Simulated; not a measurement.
# Quasiparticle gap of SnC (honeycomb monolayer), part 2 of 2

Aim: the quasiparticle gap of SnC (honeycomb monolayer), starting from PBEsol.

PBEsol, then G0W0 on it, plane waves, PAW. Known limits of the many-body steps: not at the basis limit; coarse mesh for a sheet; no spin-orbit coupling.

So far. Step 2 (Bands along the symmetry lines): The gap is indirect, with the least direct gap 0.61 eV higher.

## 3. One-shot GW

Now the one-shot GW correction: screening in the RPA, then the self-energy of the levels asked for. This step takes PAW set soft_1 files.

This step: G0W0 on PBEsol, plane waves, PAW; PAW set soft_1.

File input.yaml:

```yaml
crystal:
  lattice:
    - [3.5557480659, 0.0, 0.0]
    - [-1.7778740329, 3.0793681545, 0.0]
    - [0.0, 0.0, 23.2]
  atoms:
    - { symbol: Sn, position: [0.3333333333, 0.6666666667, 0.5] }
    - { symbol: C, position: [0.6666666667, 0.3333333333, 0.5] }
  periodic: [true, true, false]
kpoints:
  mp_grid: { grid: [6, 6, 1] }
hamiltonian:
  xc: pbesol
  pseudopotentials: { kind: paw, paw: { folder: soft_1 }, xc_functional: pbe }
scf:
  occupations: { method: fixed }
  convergence: { dr2_threshold: 1.0e-10 }
gw:
  n_empty_bands: 374
  ecut_chi: 75.0
  qp_bands: [v2, c2]
  qp_kpoints: band_edges
  screening: { model: contour_deformation }
```

Launch:

```bash
> dft run input.yaml --threads 8 --pin off --max-ram 17510MiB --backend cpu --events-out ev --progress --plain --runs-dir out
```

Numbers of over 12 decimals in the logs are rounded to 6 here.

The log of the run:

```text
[...]
Crystal: 2 atoms, lattice volume = 254.027 Å³
Basis set: ecut = 420 eV, 4907 PW (Γ)
Bands: 13, of which v1, the nominal top of the filled ones, is band 9 counted from 1 (8 counted from 0)
Symmetry: 12 space group operations
[...]
k-points: 7 of 36 (time reversal used)
[...]
SCF iter   1: F=—  HF=-6196.218537 eV  |F-HF|=—  |Δ(HF+E_count)|=         —  Δρ=4.52e-2  dr2=9.25e0  ethr=3.10e-3  ⟨swp⟩=7.6  Hψ=606  notcnv=0  defer=13
[...]
SCF iter  11: F=-6193.788802 eV  HF=-6193.788802 eV  |F-HF|=2.27e-11  |Δ(HF+E_count)|=  1.24e-10  Δρ=6.38e-8  dr2=1.69e-11  ethr=1.00e-12  ⟨swp⟩=12.0  Hψ=587  notcnv=0
SCF 1 converged in 11 iterations: F = -6193.788802 eV  dr2 = 1.69e-11
[...]
NSCF: frozen V_eff on 7 k-points
G₀W₀ screening: q 1/7
[... further progress lines ...]
SCF converged after 11 iterations
Free energy (F): -6193.788802 eV
[...]
Internal energy: -6193.788802 eV  (E = F + TS)
E sigma→0 (E₀):  -6193.788802 eV
Fermi energy:    -4.614515 eV
[...]
--- Band table (eV; the first three rows and the last of 7) ---
  k-point 0: bands = [... 5 lower, -17.0773, -7.6959, -5.2200, -5.2200, -3.4538, -0.5282 (-0.5325°), -0.5073, 0.6081]
  k-point 1: bands = [... 5 lower, -16.7157, -7.3639, -7.2828, -5.8388, -2.2310, -0.3496 (-0.3506°), -0.0229, 0.8018]
  k-point 2: bands = [... 5 lower, -15.6727, -10.2561, -6.8077, -6.1623, -1.6974, -1.2000, 0.6753, 1.6386]
  k-point 6: bands = [... 5 lower, -14.1020, -11.8353, -9.3819, -4.6145, -2.5403, 0.7163, 1.7689, 2.7284]
  ° read free of the cell's end (the report's vacuum.weakly_bound_levels)
--- G₀W₀: contour deformation, 7 samples at zero and on the imaginary axis and 3 off it, 36 q-points, 374 empty bands' worth ---
  eigenvalues of the whole cell's RPA ε∞ on this k-mesh (on a slab, of 1 + 4πα/V) = 1.1182, 3.1742, 3.1742; static W/v taken at q = 0 is 0.543358
  gw.qp_kpoints: band_edges: 6 of 7 stored k-points solved, in 1 pass; an edge of the gap read off the rows below is read off those points alone
    valence top: of the k-points left out ik 5 came nearest to being solved in a further pass, in band 9 (counted from 1, as in the quasiparticle table): it holds the edge there only if its correction is more favourable than any solved in that band by at least 0.633 eV; those differ by 0.184 eV
    conduction bottom: of the k-points left out ik 5 came nearest to being solved in a further pass, in band 10 (counted from 1, as in the quasiparticle table): it holds the edge there only if its correction is more favourable than any solved in that band by at least 1.159 eV; those differ by 0.271 eV
    ik  band        ε_KS         Σx   Σc(E_QP)       V_xc       Z   E_QP_lin       E_QP  E_QP is
     0     8     -5.2200   -18.9266     1.7470   -16.8034  0.7102    -5.6022    -5.5961  root
     0     9     -5.2200   -18.9266     1.7470   -16.8034  0.7102    -5.6022    -5.5961  root
     0    10     -3.4538    -9.8520    -3.3292   -13.8984  0.7291    -2.7116    -2.7366  root
     0    11     -0.5282    -1.8642    -1.8398    -3.8578  0.8285    -0.3737    -0.3744  root
     1     8     -7.2828   -14.5630     2.7740   -11.2431  0.6278    -7.8560    -7.8287  root
     1     9     -5.8388   -18.5714     1.9339   -16.2260  0.7044    -6.2579    -6.2503  root
     1    10     -2.2310    -8.6132    -3.3964   -12.6702  0.7224    -1.5481    -1.5704  root
     1    11     -0.3496    -3.7368    -2.8529    -6.9657  0.7340     0.0292     0.0262  root
     2     8     -6.8077   -18.1971     2.2882   -15.4577  0.6916    -7.2697    -7.2589  root
     2     9     -6.1623   -14.5300     2.1037   -11.8744  0.6703    -6.7351    -6.7141  root
     2    10     -1.6974    -8.8904    -3.8537   -13.4831  0.7222    -0.9278    -0.9584  root
     2    11     -1.2000    -7.0730    -3.6878   -11.3278  0.6962    -0.6121    -0.6330  root
     3     8     -7.2129   -18.0591     2.4405   -15.1566  0.6853    -7.6864    -7.6751  root
     3     9     -5.1872   -14.9998     1.6780   -12.8403  0.6877    -5.6802    -5.6687  root
     3    10     -2.3738    -6.8745    -3.2011   -10.5522  0.7288    -1.8863    -1.8971  root
     3    11     -1.7730    -9.3230    -3.8862   -13.9720  0.7258    -0.9783    -1.0102  root
     4     8     -7.1490   -17.8283     2.3068   -15.0561  0.6855    -7.6264    -7.6145  root
     4     9     -6.5071   -14.5148     2.3046   -11.6502  0.6581    -7.0896    -7.0671  root
     4    10     -1.0956    -7.5029    -3.7214   -11.8619  0.7125    -0.4309    -0.4581  root
     4    11     -0.7459    -6.7165    -3.8448   -11.1304  0.6835    -0.1550    -0.1767  root
     6     8     -9.3819   -17.1110     3.2295   -13.4151  0.6287    -9.8690    -9.8483  root
     6     9     -4.6145   -15.4657     1.4576   -13.6021  0.6900    -5.0277    -5.0204  root
     6    10     -2.5403    -6.9125    -3.2554   -10.6356  0.7306    -2.0624    -2.0727  root
     6    11      0.7163    -8.6829    -5.0127   -14.4767  0.6514     1.5493     1.4975  root
```

It took 51 s on 8 threads of AMD EPYC 7B13 (Zen 3), shared host; peak memory 4.6 GiB; 6 min of CPU time.

This step gave:

- bands summed: 383
- plane waves in the screening matrix: 399
- q-points in the mesh: 36
- G0W0 gap on the mesh: 2.284 eV
- k of the valence top: 0.3333, 0.3333, 0
- k of the conduction bottom: 0, 0, 0
- starting gap on the mesh: 1.161 eV
- Z at the valence top: 0.6900
- Z at the conduction bottom: 0.7291
- least direct G0W0 gap on the computed points: 2.860 eV

The gap on the mesh goes from 1.16 eV to 2.28 eV, a correction of +1.12 eV. Between the two edge states, bare exchange in place of the xc potential would open the gap by 5.91 eV, and correlation takes back 4.79 eV.

Limits: finite bands, cutoff and mesh; coarse mesh for a sheet; no spin-orbit coupling. v1 is the top filled band, c1 the lowest empty one. Levels before and after the correction, in eV, zero at the valence-band top of each column:

|  | conduction bottom | valence top |
| --- | --- | --- |
| Kohn-Sham | 1.16 | 0.00 |
| G0W0 | 2.28 | 0.00 |

|  | level | occupation | energy (eV) |
| --- | --- | --- | --- |
| Kohn-Sham | Γ v2-v1 | 2 | -0.605 |
| Kohn-Sham | Γ c1 | 0 | 1.161 |
| Kohn-Sham | Γ c2 | 0 | 4.086 |
| Kohn-Sham | (0.333 0.333 0) v2 | 2 | -4.767 |
| Kohn-Sham | (0.333 0.333 0) v1 | 2 | 0.000 |
| Kohn-Sham | (0.333 0.333 0) c1 | 0 | 2.074 |
| Kohn-Sham | (0.333 0.333 0) c2 | 0 | 5.331 |
| G0W0 | Γ v2-v1 | 2 | -0.576 |
| G0W0 | Γ c1 | 0 | 2.284 |
| G0W0 | Γ c2 | 0 | 4.646 |
| G0W0 | (0.333 0.333 0) v2 | 2 | -4.828 |
| G0W0 | (0.333 0.333 0) v1 | 2 | 0.000 |
| G0W0 | (0.333 0.333 0) c1 | 0 | 2.948 |
| G0W0 | (0.333 0.333 0) c2 | 0 | 6.518 |

How the two edges are built up, in eV (the quasiparticle level is the starting level plus Σx plus Σc less Vxc):

| run | edge | start | Σx | Σc | Vxc | Z | QP |
| --- | --- | --- | --- | --- | --- | --- | --- |
| G0W0 | valence top | -4.61 | -15.47 | 1.46 | -13.60 | 0.69 | -5.02 |
| G0W0 | conduction bottom | -3.45 | -9.85 | -3.33 | -13.90 | 0.73 | -2.74 |

## 4. What spin-orbit coupling does to the gap

The many-body steps leave out spin-orbit coupling, so its effect is taken from a two-component run, with twice the bands.

This step: DFT, PBEsol with spin-orbit coupling, plane waves, PAW; PAW set soft_1.

File input.yaml:

```yaml
crystal:
  lattice:
    - [3.5557480659, 0.0, 0.0]
    - [-1.7778740329, 3.0793681545, 0.0]
    - [0.0, 0.0, 23.2]
  atoms:
    - { symbol: Sn, position: [0.3333333333, 0.6666666667, 0.5] }
    - { symbol: C, position: [0.6666666667, 0.3333333333, 0.5] }
  periodic: [true, true, false]
kpoints:
  mp_grid: { grid: [6, 6, 1] }
  band_path:
    path: [[0.0, 0.0, 0.0], [0.5, 0.0, 0.0], [0.3333333333, 0.3333333333, 0.0]]
    npoints: 1
hamiltonian:
  xc: pbesol
  pseudopotentials: { kind: paw_fr, paw: { folder: soft_1 }, xc_functional: pbe }
scf:
  occupations: { method: fermi_dirac, width: 0.02 }
  n_extra_bands: 8
magnetization:
  noncollinear: true
  spin_orbit: true
output:
  eigenvalues: true
```

The log of the run:

```text
[...]
non-collinear run that drives no moment, with spin-orbit: no starting moment large enough to seed its density (crystal.atoms[].spin), no starting occupations that ask for one, no magnetisation constraint and no magnetic field, so the semilocal B_xc is pinned to zero
Crystal: 2 atoms, lattice volume = 254.027 Å³
Basis set: ecut = 420 eV, 4907 PW (Γ)
Bands: 26, of which v1, the nominal top of the filled ones, is band 18 counted from 1 (17 counted from 0)
Symmetry: 12 space group operations + 12 with time reversal
[...]
k-points: 7 of 36 (time reversal used)
Projection manifold: j_resolved (fully-relativistic pseudo-atomic orbitals)
[...]
SCF iter   1: F=—  HF=-6198.299079 eV  |F-HF|=—  |Δ(HF+E_count)|=         —  Δρ=4.51e-2  dr2=9.19e0  dr2_m=0.00e0 (ungated)  ethr=3.10e-3  |M|=0.00e0 ∫|m|=0.00e0 μB  |m|>n=0.0e0 m-floor=0.0e0 τ_xc=0.0e0  β_m=0.30  ⟨swp⟩=17.4  Hψ=1894  notcnv=0
[...]
SCF iter   7: F=-6195.884234 eV  HF=-6195.884234 eV  |F-HF|=3.29e-8  |Δ(HF+E_count)|=   4.03e-7  Δρ=5.73e-6  dr2=9.22e-8  dr2_m=0.00e0 (ungated)  ethr=5.56e-10  |M|=0.00e0 ∫|m|=0.00e0 μB  |m|>n=0.0e0 m-floor=0.0e0 τ_xc=0.0e0  ⟨swp⟩=23.1  Hψ=1598  notcnv=0
SCF 1 converged in 7 iterations: F = -6195.884234 eV  dr2 = 9.22e-8
[...]
SCF converged after 7 iterations
Magnetization: |M| = 0.0000 μB,  M = (+0.0000, +0.0000, +0.0000) μB
Absolute magnetization: 0.0000 μB (∫|m|)
  site 0: m = (+0.0000, +0.0000, +0.0000) μB, |m| = 0.0000 μB  (R = 0.85 Å)
  site 1: m = (+0.0000, +0.0000, +0.0000) μB, |m| = 0.0000 μB  (R = 0.85 Å)
Free energy (F): -6195.884234 eV
[...]
Internal energy: -6195.884234 eV  (E = F + TS)
E sigma→0 (E₀):  -6195.884234 eV
Fermi energy:    -4.026145 eV
[...]
--- Band table (eV; the first three rows and the last of 7) ---
  k-point 0: bands = [... 14 lower, -5.2875, -5.2875, -5.1660, -5.1660, -3.4508, -3.4508, -0.5263 (-0.5307°), -0.5263 (-0.5307°), ... 4 higher]
  k-point 1: bands = [... 14 lower, -7.2514, -7.2514, -5.8410, -5.8410, -2.2311, -2.2311, -0.3522 (-0.3531°), -0.3522 (-0.3531°), ... 4 higher]
  k-point 2: bands = [... 14 lower, -6.8280, -6.8280, -6.1560, -6.1560, -1.7025, -1.7025, -1.1987, -1.1987, ... 4 higher]
  k-point 6: bands = [... 14 lower, -9.5111, -9.2718, -4.6231, -4.6097, -2.5574, -2.5457, 0.7160, 0.7199, ... 4 higher]
  ° read free of the cell's end (the report's vacuum.weakly_bound_levels)
```

Wall time 2.7 s (8 threads); peak memory 1 GiB; 17 s of CPU time.

This step gave:

| Quantity | Value |
| --- | --- |
| gap | 1.159 eV |
| valence top at | K |
| conduction bottom at | Γ |
| least direct gap | 1.715 eV |
| cell height | 23.2 Å |
| thickness between outer atoms | 0 Å |
| ionisation potential (top face) | 4.610 eV |
| electron affinity (top face) | 3.451 eV |

The gap is that of PBEsol.

With spin-orbit coupling the PBEsol gap goes from 1.161 eV to 1.159 eV, a change of −0.002 eV, read at the same corners and edge points and on the mesh. Added to the G0W0 gap, 2.284 eV, it gives 2.282 eV.

## 5. Outcome

```json
{
  "PBEsol gap": "1.16 eV, indirect",
  "G0W0 gap on the mesh": "2.28 eV, from k = (0.333, 0.333, 0.000) to k = Γ",
  "with the spin-orbit change": "2.28 eV",
  "GW settings": "6×6×1 mesh, 374 empty bands, screening to 75 eV, PAW set soft_1 files",
  "known limits": "not at the basis limit; coarse mesh for a sheet"
}
```

What this shows: The correction moves the gap on the mesh from 1.16 eV to 2.28 eV (+1.12 eV): the valence edge shifts by −0.41 eV and the conduction edge by +0.72 eV on the run's own scale; in a sheet such absolute shifts are far from their band limit. Z is 0.69 and 0.73 at the edges. The GW step took 51 s, about 45 times the 1.1 s of the PBEsol step. The run is at finite bands, cutoff and mesh; with a second rung (160 bands and 41 eV gave 2.17 eV, 383 bands and 75 eV 2.28 eV), a line in one over the bands estimates the limit at 2.37 eV on this mesh. The mesh in the plane is coarse for a sheet; gap and any exciton binding can still move on denser ones.

[Paths, hosts, dates, memory and timing lines, banners, echoed tables and standing remarks are left out of the program output.]

[Logs are printed without paths, hosts, clocks, repeated set-up lines and the standing remarks that a program may print on its own settings, such as how far it seeks lower states.]

[Runs of the session that timed out or met a known fault of the program may be left out.]

[Cells called generated may have been cut or substituted from an entry of the Crystallography Open Database or the Materials Project.]

[Hosts, paths, dates, database ids (printed as entryN), source tags and the programs' standing remarks are cut or masked in the printed files.]
